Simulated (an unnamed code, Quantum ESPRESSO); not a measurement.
# Hf2CO2 MXene, 1 layer: capacitance across a vacuum gap, part 5 of 6

How does the Fermi level of Hf2CO2 MXene, 1 layer move as charge is added against a counter-electrode?

Quantum ESPRESSO 7.5; plane-wave DFT, PBE, GBRV ultrasoft pseudopotentials; geometry by the unnamed code with PAW datasets.

So far. Step 8 (Self-consistent run: charge 0.0562 e): The electrode's potential over the Fermi level goes from 8.086 to 10.788 eV, the far face's from 5.494 to 5.585 eV. Step 8 (Self-consistent run: charge 0.0562 e): Gauss's law asks for a slope of 180.95 q/A = 1.095 eV/Å in the gap; the run gives 1.097.

### Step 10. Self-consistent run: between two electrodes with a field of 0.004 Ry/bohr

bc2 puts electrodes at both ends of the cell; esm_efield times the cell length sets the bias between them, and the slab stays neutral.

Input file bc2.in:

```
&control
  prefix = 'bc2'
  outdir = './out'
  pseudo_dir = './pseudo'
  calculation = 'scf'
  tprnfor = .true.
/
&system
  ibrav = 0
  nat = 5
  ntyp = 3
  ecutwfc = 40
  ecutrho = 200
  occupations = 'smearing'
  smearing = 'fd'
  degauss = 0.004
  assume_isolated = 'esm'
  esm_bc = 'bc2'
  esm_efield = 0.004
/
&electrons
  conv_thr = 1e-07
  mixing_beta = 0.4
  electron_maxstep = 120
  mixing_mode = 'local-TF'
/
ATOMIC_SPECIES
  O   15.9990  o_pbe_v1.2.uspp.F.UPF
  Hf  178.4900  hf_pbe_v1.uspp.F.UPF
  C   12.0110  c_pbe_v1.2.uspp.F.UPF
CELL_PARAMETERS angstrom
  3.27457451078961 -0.00000000000000 -0.00000000000000
  -1.63728725539481 2.83586471292881 -0.00000000000000
  -0.00000000000000 -0.00000000000000 20.95294679560000
ATOMIC_POSITIONS crystal
  O   0.333333333333 0.666666666667 -0.110390650517
  Hf  0.666666666667 0.333333333333 -0.065813807189
  C   -0.000000000000 -0.000000000000 -0.000000154771
  Hf  0.333333333333 0.666666666667 0.065813936976
  O   0.666666666667 0.333333333333 0.110390650517
K_POINTS automatic
  24 24 1 0 0 0
```

The run is started by

```console
> OMP_NUM_THREADS=1 mpirun -n 4 pw.x -nk 4 -in bc2.in > bc2.out
```

The log of the run:

```text
[banner, memory and clock lines left out]
Program PWSCF v.7.5 starts
[citation notice left out]

[...]
Message from routine setup:
[...]
bravais-lattice index     =            0
     lattice parameter (alat)  =       6.1880  a.u.
     unit-cell volume          =    1313.0525 (a.u.)^3
     number of atoms/cell      =            5
     number of atomic types    =            3
     number of electrons       =        40.00
     number of Kohn-Sham states=           24
     kinetic-energy cutoff     =      40.0000  Ry
     charge density cutoff     =     200.0000  Ry
     scf convergence threshold =      1.0E-07
     mixing beta               =       0.4000
     number of iterations used =            8  local-TF  mixing
     Exchange-correlation= SLA  PW   PBE  PBE
                           (   1   4   3   4   0   0   0)

     Effective Screening Medium Method
     Boundary Conditions: Metal-Slab-Metal
     total charge in unit cell        =   0.0000
     field strength                   =   0.0040 Ry/a.u.
     grid points for fit at edges     =        4

[...]
PseudoPot. # 1 for O  read from file:
     ./pseudo/o_pbe_v1.2.uspp.F.UPF
     Pseudo is Ultrasoft + core correction, Zval =  6.0
     Generated by new atomic code, or converted to UPF format
     Using radial grid of  737 points,  5 beta functions with:
                l(1) =   0
                l(2) =   0
                l(3) =   1
                l(4) =   1
                l(5) =   2
     Q(r) pseudized with  8 coefficients,  rinner =    0.900   0.900   0.900
                                                       0.900   0.900

     PseudoPot. # 2 for Hf read from file:
     ./pseudo/hf_pbe_v1.uspp.F.UPF
     Pseudo is Ultrasoft + core correction, Zval = 12.0
     Generated by new atomic code, or converted to UPF format
     Using radial grid of  921 points,  8 beta functions with:
                l(1) =   0
                l(2) =   0
                l(3) =   0
                l(4) =   1
                l(5) =   1
                l(6) =   2
                l(7) =   2
                l(8) =   3
     Q(r) pseudized with  6 coefficients,  rinner =    1.200   1.200   1.200
                                                       1.200   1.200   1.200
                                                       1.200

     PseudoPot. # 3 for C  read from file:
     ./pseudo/c_pbe_v1.2.uspp.F.UPF
     Pseudo is Ultrasoft + core correction, Zval =  4.0
     Generated by new atomic code, or converted to UPF format
     Using radial grid of  721 points,  4 beta functions with:
                l(1) =   0
                l(2) =   0
                l(3) =   1
                l(4) =   1
     Q(r) pseudized with  8 coefficients,  rinner =    1.100   1.100   1.100

     atomic species   valence    mass     pseudopotential
     O                 6.00    15.99900     O ( 1.00)
     Hf               12.00   178.49000     Hf( 1.00)
     C                 4.00    12.01100     C ( 1.00)

      6 Sym. Ops. (no inversion) found

[...]
number of k points=    61  Fermi-Dirac smearing, width (Ry)=  0.0040
[...]
Dense  grid:    62567 G-vectors     FFT dimensions: (  27,  27, 180)

     Smooth grid:    44943 G-vectors     FFT dimensions: (  25,  25, 160)

     Check: negative core charge=   -0.000018

     Initial potential from superposition of free atoms

     starting charge      36.0000, renormalised to      40.0000

     negative rho (up, down):  2.327E-01 0.000E+00
     Starting wfcs are   38 randomized atomic wfcs

     Self-consistent Calculation

     iteration #  1     ecut=    40.00 Ry     beta= 0.40
     Davidson diagonalization with overlap
     ethr =  1.00E-02,  avg # of iterations =  5.3

     negative rho (up, down):  2.118E-01 0.000E+00

     total energy              =    -395.22769512 Ry
     estimated scf accuracy    <       4.66101528 Ry

     iteration #  2     ecut=    40.00 Ry     beta= 0.40
[...]
negative rho (up, down):  1.826E-01 0.000E+00

[...]
total energy              =    -393.56803986 Ry
     estimated scf accuracy    <       2.73036428 Ry

     iteration #  3     ecut=    40.00 Ry     beta= 0.40
[...]
negative rho (up, down):  2.120E-01 0.000E+00

[...]
total energy              =    -394.26265227 Ry
     estimated scf accuracy    <       1.07366859 Ry

     iteration #  4     ecut=    40.00 Ry     beta= 0.40
[...]
negative rho (up, down):  2.338E-01 0.000E+00

[...]
total energy              =    -394.49858055 Ry
     estimated scf accuracy    <       0.31652770 Ry

     iteration #  5     ecut=    40.00 Ry     beta= 0.40
[...]
negative rho (up, down):  2.314E-01 0.000E+00

[...]
total energy              =    -394.50554811 Ry
     estimated scf accuracy    <       0.11060437 Ry

     iteration #  6     ecut=    40.00 Ry     beta= 0.40
[...]
c_bands:  1 eigenvalues not converged
     c_bands:  1 eigenvalues not converged
[...]
negative rho (up, down):  2.316E-01 0.000E+00

[...]
total energy              =    -394.56828181 Ry
     estimated scf accuracy    <       0.01345035 Ry

[...]
iteration # 27     ecut=    40.00 Ry     beta= 0.40
[...]
negative rho (up, down):  2.228E-01 0.000E+00

[...]
total energy              =    -394.57565286 Ry
     estimated scf accuracy    <       0.00000029 Ry

     iteration # 28     ecut=    40.00 Ry     beta= 0.40
[...]
c_bands:  1 eigenvalues not converged
     c_bands:  1 eigenvalues not converged
     c_bands:  1 eigenvalues not converged
[...]
negative rho (up, down):  2.228E-01 0.000E+00

[...]
total energy              =    -394.57565830 Ry
     estimated scf accuracy    <       0.00000115 Ry

     iteration # 29     ecut=    40.00 Ry     beta= 0.40
[...]
c_bands:  1 eigenvalues not converged
[...]
negative rho (up, down):  2.228E-01 0.000E+00

[...]
total energy              =    -394.57565313 Ry
     estimated scf accuracy    <       0.00000078 Ry

     iteration # 30     ecut=    40.00 Ry     beta= 0.40
[...]
negative rho (up, down):  2.228E-01 0.000E+00

[...]
End of self-consistent calculation

          k = 0.0000 0.0000 0.0000 (  5635 PWs)   bands (ev):

   -66.0911 -66.0598 -35.0310 -34.7547 -34.5596 -34.5596 -34.5215 -34.5215
   -22.8910 -22.7752 -14.5972  -9.9172  -9.2837  -9.2837  -8.9432  -8.9432
    -8.5418  -5.7354  -4.3282  -4.3282  -2.0267  -2.0267  -1.7062  -0.7854

          k = 0.0000 0.0481 0.0000 (  5631 PWs)   bands (ev):

   -66.0906 -66.0593 -35.0277 -34.7559 -34.5694 -34.5623 -34.5330 -34.5234
   -22.8789 -22.7656 -14.5962  -9.9072  -9.2854  -9.2672  -8.9670  -8.9318
    -8.5098  -5.6897  -4.4957  -4.3979  -2.0095  -1.9394  -1.6945  -0.7516

[...]
the Fermi energy is    -3.8441 ev

!    total energy              =    -394.57564854 Ry
     estimated scf accuracy    <       0.00000004 Ry
     smearing contrib. (-TS)   =      -0.00000018 Ry
     internal energy E=F+TS    =    -394.57564836 Ry

     The total energy is F=E-TS. E is the sum of the following terms:
     one-electron contribution =   -9778.04022689 Ry
     hartree contribution      =    4884.75204570 Ry
     xc contribution           =    -169.86756685 Ry
     ewald contribution        =    4668.58009968 Ry

     convergence has been achieved in  30 iterations

     negative rho (up, down):  2.228E-01 0.000E+00

     Forces acting on atoms (cartesian axes, Ry/au):

     atom    1 type  1   force =     0.00000000    0.00000000    0.00520232
     atom    2 type  2   force =     0.00000000    0.00000000   -0.00526074
     atom    3 type  3   force =     0.00000000    0.00000000    0.00199034
     atom    4 type  2   force =     0.00000000    0.00000000   -0.00120029
     atom    5 type  1   force =     0.00000000    0.00000000   -0.00053695

     Total force =     0.007774     Total SCF correction =     0.000548

[...]
```

Read from the output:

```
Fermi energy                                                   : -3.844 eV
slope of the potential below                                   : -0.1398 eV/Å
vacuum line at the lower end of the cell, over the Fermi level : 5.999 eV
slope of the potential above                                   : -0.1398 eV/Å
vacuum line at the upper end of the cell, over the Fermi level : 3.844 eV
```

Electrostatic potential energy of an electron; zero at the Fermi level, which the smearing puts inside the gap. Table of potential energy, planar mean by z:

z (Å), potential energy, planar mean (eV) and a bar from the least value:
```
    -10.0        5.9 ##############################
     -9.5        5.9 ##############################
     -9.0        5.8 ##############################
     -8.5        5.7 ##############################
     -8.0        5.7 #############################
     -7.5        5.6 #############################
     -7.0        5.5 #############################
     -6.5        5.4 #############################
     -6.0        5.4 #############################
     -5.5        5.3 #############################
     -5.0        5.2 #############################
     -4.5        5.1 #############################
     -4.0        5.0 ############################
     -3.5        4.6 ############################
     -3.0        2.6 ########################
     -2.5       -6.6 #######
     -2.0      -10.6 
     -1.5       -7.5 ######
     -1.0       -7.2 ######
     -0.5       -5.5 #########
      0.0       -7.8 #####
      0.5       -5.5 #########
      1.0       -7.2 ######
      1.5       -7.5 ######
      2.0      -10.6 
      2.5       -6.7 #######
      3.0        2.5 ########################
      3.5        4.4 ###########################
      4.0        4.7 ############################
      4.5        4.7 ############################
      5.0        4.6 ############################
      5.5        4.5 ###########################
      6.0        4.5 ###########################
      6.5        4.4 ###########################
      7.0        4.3 ###########################
      7.5        4.3 ###########################
      8.0        4.2 ###########################
      8.5        4.1 ###########################
      9.0        4.1 ###########################
      9.5        4.0 ##########################
     10.0        3.9 ##########################
```

The set field of 0.103 V/Å over 21.0 Å is a bias of 2.15 V; the two ends of the cell differ by 2.15 eV. The slope in the vacuum is 0.140 eV/Å in size, more than the set field, because the slab carries little of the drop.

[end of part 5 of 6]

[Logs are printed without paths, hosts, clocks, repeated set-up lines and the standing remarks that a program may print on its own settings, such as how far it seeks lower states.]

[Hosts, paths, dates, database ids (printed as entryN), source tags and the programs' standing remarks are cut or masked in the printed files.]

[Maps of the electrostatic potential energy from the unnamed code leave out the sawtooth potential of an applied field or a dipole correction, so their vacuum need not be flat; planar profiles and work functions include it.]
